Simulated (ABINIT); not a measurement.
# MgH2 (P-3m1): third-order response, part 2 of 3

Aim: Raman and infrared lines of MgH2 (P-3m1).

ABINIT 10.8.3; DFT LDA, scalar-relativistic, plane waves, HGH norm-conserving pseudopotentials.

So far. Step 5 (Relaxing the cell and atoms): The volume changes by -0.3 % in this run and stands -22.5 % from the first cell. Step 6 (Ground state): The cell stands at -0.69 GPa: the relaxation ran with a smoothed and higher cutoff and on another k mesh. The relaxed cell has a = 2.950, c = 4.192 Å (conventional setting).

The structure was built from a prototype and need not be the compound's stable phase.

## Step 7: Empty bands

Empty bands on the ground state's density check that the gap assumed so far is there in this cell.

The input, gap.abi:

```
# empty bands on the ground state's density
iscf -2
getden_filepath "gso_DEN"
tolwfr 1.0d-12
nbdbuf 2
prtwf 0

# basis, mesh and filling
ecut 35.0
ixc 7
ngkpt 6 6 4
nshiftk 1
shiftk 0.0 0.0 0.0
istwfk *1
occopt 1
nband 6
nstep 100
diemac 9.0
prtebands 0
prtgsr 0

# cell and atoms
acell 3*1.0 Angstrom
rprim 
    2.950308827 0.0 0.0
    -1.475154413 2.555042393 0.0
    0.0 0.0 4.191948116
ntypat 2
znucl 12 1
natom 3
typat 1 2 2
xred 
    0.0 0.0 0.0
    1/3 2/3 0.2216135567
    2/3 1/3 0.7783864433
pp_dirpath "./pseudo"
pseudos "Mg.hgh, H.hgh"
```

The run is started by

```bash
> OMP_NUM_THREADS=1 mpirun -n 4 abinit gap.abi > gap.log
```

Numbers of over 12 decimals in the logs are rounded to 6 here.

gap.abo, the main output file:

```text
[banners, grids, parts of the stress and lines that vanish by symmetry left out]
- input  file    -> gap.abi
- output file    -> gap.abo
- root for input  files -> gapi
[...]
Symmetries : space group P-3 m 1 (#164); Bravais hP (primitive hexag.)
[...]
mpw =        2133          nfft =       40500          nkpt =          24
[...]
== DATASET  1 ==================================================================
[...]
cutoff_energies: {ecut:  35.0, pawecutdg:  -1.0, }
[...]
Exchange-correlation functional for the present dataset will be:
  LDA: Perdew-Wang 92 LSD fit to Ceperley-Alder data - ixc=7
[...]
-outvars: echo values of variables after computation
            acell      1.8897261259E+00  1.8897261259E+00  1.8897261259E+00 Bohr
================================================================================
```

Run time: 1.5 s. Hardware: 4 MPI ranks of Arm Neoverse V2, shared host.

Numbers from this step:

* gap on the k-mesh: 3.761 eV

In this cell the gap on the mesh is 3.8 eV, indirect (smallest direct 4.9 eV), so fixed occupations hold.

## Step 8: Linear response at Γ

The derivative of the wavefunctions by k comes first, since the response to a field is built on it; then the field and the displacements that symmetry doesn't supply are solved at q = 0. By the 2n+1 theorem the first-order wavefunctions also give third derivatives: Raman tensors and the non-linear susceptibility.

It reads the wavefunctions written in step 6.

The input, dfpt_gamma.abi:

```
ndtset 3

# common to the responses
getwfk_filepath "gso_WFK"
kptopt 2
nqpt 1
qpt 0.0 0.0 0.0
asr 0
chneut 0

# d/dk
rfelfd1 2
rfdir1 1 1 1
iscf1 -3
tolwfr1 1.0d-20

# displacements, field
rfphon2 1
rfatpol2 1 3
rfdir2 1 1 1
rfelfd2 3
getddk2 1
tolvrs2 1.0d-10
prepanl2 1
prtden2 1

# third order
optdriver3 5
getden_filepath3 "gso_DEN"
get1den3 2
get1wf3 2
getddk3 1
d3e_pert1_elfd3 1
d3e_pert1_phon3 1
d3e_pert1_atpol3 1 3
d3e_pert1_dir3 1 1 1
d3e_pert2_elfd3 1
d3e_pert2_dir3 1 1 1
d3e_pert3_elfd3 1
d3e_pert3_dir3 1 1 1
usepead3 1
tolvrs3 1.0d-10

# basis, mesh and filling
ecut 35.0
ixc 7
ngkpt 6 6 4
nshiftk 1
shiftk 0.0 0.0 0.5
istwfk *1
occopt 1
nband 2
nstep 100
diemac 9.0
prtebands 0
prtgsr 0

# cell and atoms
acell 3*1.0 Angstrom
rprim 
    2.950308827 0.0 0.0
    -1.475154413 2.555042393 0.0
    0.0 0.0 4.191948116
ntypat 2
znucl 12 1
natom 3
typat 1 2 2
xred 
    0.0 0.0 0.0
    1/3 2/3 0.2216135567
    2/3 1/3 0.7783864433
pp_dirpath "./pseudo"
pseudos "Mg.hgh, H.hgh"
```

The run is started by

```bash
> OMP_NUM_THREADS=1 mpirun -n 4 abinit dfpt_gamma.abi > dfpt_gamma.log
```

dfpt_gamma.abo, the main output file:

```text
[banners, grids, parts of the stress and lines that vanish by symmetry left out]
- input  file    -> dfpt_gamma.abi
- output file    -> dfpt_gamma.abo
- root for input  files -> dfpt_gammai
[...]
DATASET    1 : space group P-3 m 1 (#164); Bravais hP (primitive hexag.)
[...]
nfft =       40500          nkpt =          72
[...]
DATASET    2 : space group P-3 m 1 (#164); Bravais hP (primitive hexag.)
[...]
nfft =       40500          nkpt =          72
[...]
DATASET    3 : space group P-3 m 1 (#164); Bravais hP (primitive hexag.)
[...]
mpw =        2127          nfft =       40500          nkpt =          72
[...]
== DATASET  1 ==================================================================
[...]
cutoff_energies: {ecut:  35.0, pawecutdg:  -1.0, }
[...]
Exchange-correlation functional for the present dataset will be:
  LDA: Perdew-Wang 92 LSD fit to Ceperley-Alder data - ixc=7
[...]
-  1.00000   1.00000     10605                znucl, zion, pspdat
[...]
Perturbation : derivative vs k along direction   1
[...]
-ETOT  1  -6.676204     -6.676E+00 3.771E-02 0.000E+00
 ETOT  2  -6.679388     -3.184E-03 3.854E-05 0.000E+00
 ETOT  3  -6.679389     -8.580E-07 1.202E-08 0.000E+00
 ETOT  4  -6.679389     -3.802E-10 7.740E-12 0.000E+00
 ETOT  5  -6.679389     -9.770E-14 1.638E-15 0.000E+00
[...]
At SCF step    7   max residual=  9.51E-21 < tolwfr=  1.00E-20 =>converged.
[...]
Perturbation : derivative vs k along direction   2
[...]
-ETOT  1  -6.676223     -6.676E+00 3.771E-02 0.000E+00
[...]
At SCF step    7   max residual=  9.38E-21 < tolwfr=  1.00E-20 =>converged.
[...]
Perturbation : derivative vs k along direction   3
[...]
-ETOT  1  -2.456239     -2.456E+00 1.095E-02 0.000E+00
[...]
At SCF step    7   max residual=  9.97E-21 < tolwfr=  1.00E-20 =>converged.
[...]
1        1       2.8869031837   -0.0000000000
     1        2      -1.0000525981   -0.0000000000
     1        3       0.0000000000    0.0000000000
     2        1      -1.0000525981   -0.0000000000
     2        2       1.7321419106    0.0000000000
     2        3       0.0000000000    0.0000000000
     3        1       0.0000000000    0.0000000000
     3        2       0.0000000000    0.0000000000
     3        3       1.5383619576   -0.0000000000
[...]
== DATASET  2 ==================================================================
[...]
cutoff_energies: {ecut:  35.0, pawecutdg:  -1.0, }
[...]
Exchange-correlation functional for the present dataset will be:
  LDA: Perdew-Wang 92 LSD fit to Ceperley-Alder data - ixc=7
[...]
Perturbation : displacement of atom   1   along direction   1
[...]
-ETOT  1   1.564046     -4.220E+00 1.933E-02 2.576E+02
[...]
At SCF step    7       vres2   =  5.42E-11 < tolvrs=  1.00E-10 =>converged.
[...]
Perturbation : displacement of atom   1   along direction   3
[...]
-ETOT  1   5.606896     -8.607E+00 6.437E-02 1.559E+04
[...]
At SCF step    9       vres2   =  1.66E-11 < tolvrs=  1.00E-10 =>converged.
[...]
Perturbation : displacement of atom   2   along direction   1
[...]
-ETOT  1   1.800677     -3.552E+01 6.969E-02 1.984E+03
[...]
At SCF step    8       vres2   =  4.17E-11 < tolvrs=  1.00E-10 =>converged.
[...]
Perturbation : displacement of atom   2   along direction   3
[...]
-ETOT  1   8.331737     -6.691E+01 1.789E-01 3.760E+04
[...]
At SCF step   10       vres2   =  2.27E-12 < tolvrs=  1.00E-10 =>converged.
[...]
Perturbation : homogeneous electric field along direction   1
[...]
-ETOT  1  -90.163475869613     -9.016E+01 1.067E+00 2.550E+03
[...]
At SCF step    9       vres2   =  6.34E-12 < tolvrs=  1.00E-10 =>converged.
[...]
Perturbation : homogeneous electric field along direction   2
[...]
-ETOT  1  -90.164651669790     -9.016E+01 1.067E+00 2.550E+03
[...]
At SCF step    9       vres2   =  5.08E-12 < tolvrs=  1.00E-10 =>converged.
[...]
Perturbation : homogeneous electric field along direction   3
[...]
-ETOT  1  -23.649793010004     -2.365E+01 1.413E-01 1.072E+04
[...]
ETOT  8  -25.425478150430     -3.638E-12 5.057E-15 2.333E-10
 ETOT  9  -25.425478150430      6.395E-14 3.023E-17 6.154E-12
 At SCF step    9       vres2   =  6.15E-12 < tolvrs=  1.00E-10 =>converged.
[...]
Dielectric tensor, in cartesian coordinates,
[...]
1    5   1    5         4.1718789086        -0.0000000000
   1    5   2    5         0.0000000006        -0.0000000000
   1    5   3    5        -0.0000000000        -0.0000000000
   2    5   1    5         0.0000000006        -0.0000000000
   2    5   2    5         4.1718789081        -0.0000000000
   2    5   3    5        -0.0000000000        -0.0000000000
   3    5   1    5        -0.0000000000        -0.0000000000
   3    5   2    5        -0.0000000000        -0.0000000000
   3    5   3    5         3.3816102995        -0.0000000000
  Effective charges, in cartesian coordinates,
[...]
1    1   1    5         1.9289284533         0.0000000000
   2    1   1    5        -0.0000000000         0.0000000000
   3    1   1    5         0.0000000000         0.0000000000
   1    2   1    5        -0.9687654208         0.0000000000
   2    2   1    5         0.0000000000         0.0000000000
[...]
Effective charges, in cartesian coordinates,
[...]
2    5   1    3         0.0000000000         0.0000000000
   3    5   1    3         0.0000000000         0.0000000000
   1    5   2    3         0.0000000000         0.0000000000
   2    5   2    3        -0.9687654237         0.0000000000
   3    5   2    3         0.0000000000         0.0000000000
   1    5   3    3         0.0000000000         0.0000000000
   2    5   3    3         0.0000000000         0.0000000000
   3    5   3    3        -0.5971132464         0.0000000000
  Phonon wavevector (reduced coordinates) :  0.00000  0.00000  0.00000
 Phonon energies in Hartree :
[...]
Phonon frequencies in cm-1    :
- -1.231914E-01 -1.231898E-01  2.693897E-02  8.282665E+02  8.430469E+02
-  8.430469E+02  1.028814E+03  1.097397E+03  1.097397E+03
  Phonon at Gamma, with non-analyticity in the
[...]
Phonon energies in Hartree :
[...]
Phonon frequencies in cm-1    :
- -1.231914E-01  2.693898E-02  7.033401E-01  8.282665E+02  8.430469E+02
-  1.028814E+03  1.097397E+03  1.097397E+03  1.209528E+03
  Phonon at Gamma, with non-analyticity in the
[...]
Phonon energies in Hartree :
[...]
Phonon frequencies in cm-1    :
- -1.231898E-01  2.693898E-02  7.033398E-01  8.282665E+02  8.430469E+02
-  1.028814E+03  1.097397E+03  1.097397E+03  1.209528E+03
  Phonon at Gamma, with non-analyticity in the
[...]
Phonon energies in Hartree :
[...]
Phonon frequencies in cm-1    :
- -1.231914E-01 -1.231898E-01  2.502381E+00  8.430469E+02  8.430469E+02
-  1.019747E+03  1.028814E+03  1.097397E+03  1.097397E+03
[...]
== DATASET  3 ==================================================================
[...]
cutoff_energies: {ecut:  35.0, pawecutdg:  -1.0, }
[...]
Exchange-correlation functional for the present dataset will be:
  LDA: Perdew-Wang 92 LSD fit to Ceperley-Alder data - ixc=7
[...]
j1 : displacement of atom   2 along direction   1
[...]
j1 : displacement of atom   2 along direction   3
[...]
j1 : displacement of atom   2 along direction   3
[...]
j2 : displacement of atom   2 along direction   1
[...]
j2 : displacement of atom   2 along direction   3
[...]
j2 : displacement of atom   2 along direction   1
[...]
j2 : displacement of atom   2 along direction   3
[...]
j2 : displacement of atom   2 along direction   1
[...]
j2 : displacement of atom   2 along direction   3
[...]
j2 : displacement of atom   2 along direction   3
[...]
1          1       -0.000000000       -0.000000000       -0.000000000
[...]
1          2       -0.000000000       -0.000000000       -0.000000000
[...]
1          3       -0.000000000       -0.000000000       -0.000000000
[...]
2          1        0.000000000       -0.004937995        0.006266450
[...]
2          2       -0.004937995       -0.000000000       -0.000000000
[...]
2          3        0.029771900        0.000000000        0.000000000
[...]
3          1        0.000000000        0.004937995       -0.006266450
[...]
3          2        0.004937995       -0.000000000        0.000000000
[...]
3          3       -0.029771900       -0.000000000       -0.000000000
[...]
strten2     0.0000000000E+00  0.0000000000E+00  0.0000000000E+00
           strten3     0.0000000000E+00  0.0000000000E+00  0.0000000000E+00
================================================================================
```

Wall time 16 s (4 MPI ranks); 62 s of CPU time.

Numbers from this step:

| Property | Result |
| --- | --- |
| miss of the charge sum rule | 0.02329 e |
| largest acoustic frequency at the zone centre before the sum rule | -0.12 cm⁻¹ |
| highest optical zone-centre mode (no LO-TO term) | 1097 cm⁻¹ |
| lowest optical zone-centre mode | 828.3 cm⁻¹ |
| mean high-frequency dielectric constant | 3.908 |
| largest Born charge in size (third of the trace) | 1.692 e |

Born charge (rows field, columns displacement), before the sum rule (e), principal values of the symmetric part by kind of site:

```csv
atom,atoms with these values,low,middle,high,mean
Mg1,1,1.22,1.93,1.93,1.69
H2,2,-0.97,-0.97,-0.60,-0.84
```

In full for H2:

```
-0.97  0.00  0.00
 0.00 -0.97  0.00
 0.00  0.00 -0.60
```

High-frequency dielectric tensor:

```
4.17 0.00 0.00
0.00 4.17 0.00
0.00 0.00 3.38
```

The acoustic modes at Γ come out as far as 0.1 cm⁻¹ from zero, where they should vanish, a small numerical error; the Born charges miss their sum rule by 0.023 e, which is fair.

(Part 2 of 3 ends here.)

[Host names and launcher messages were left out of these logs when they were recorded.]

[Logs are printed without paths, hosts, clocks, repeated set-up lines and the standing remarks that a program may print on its own settings, such as how far it seeks lower states.]

[Hosts, paths, dates, database ids (printed as entryN), source tags and the programs' standing remarks are cut or masked in the printed files.]
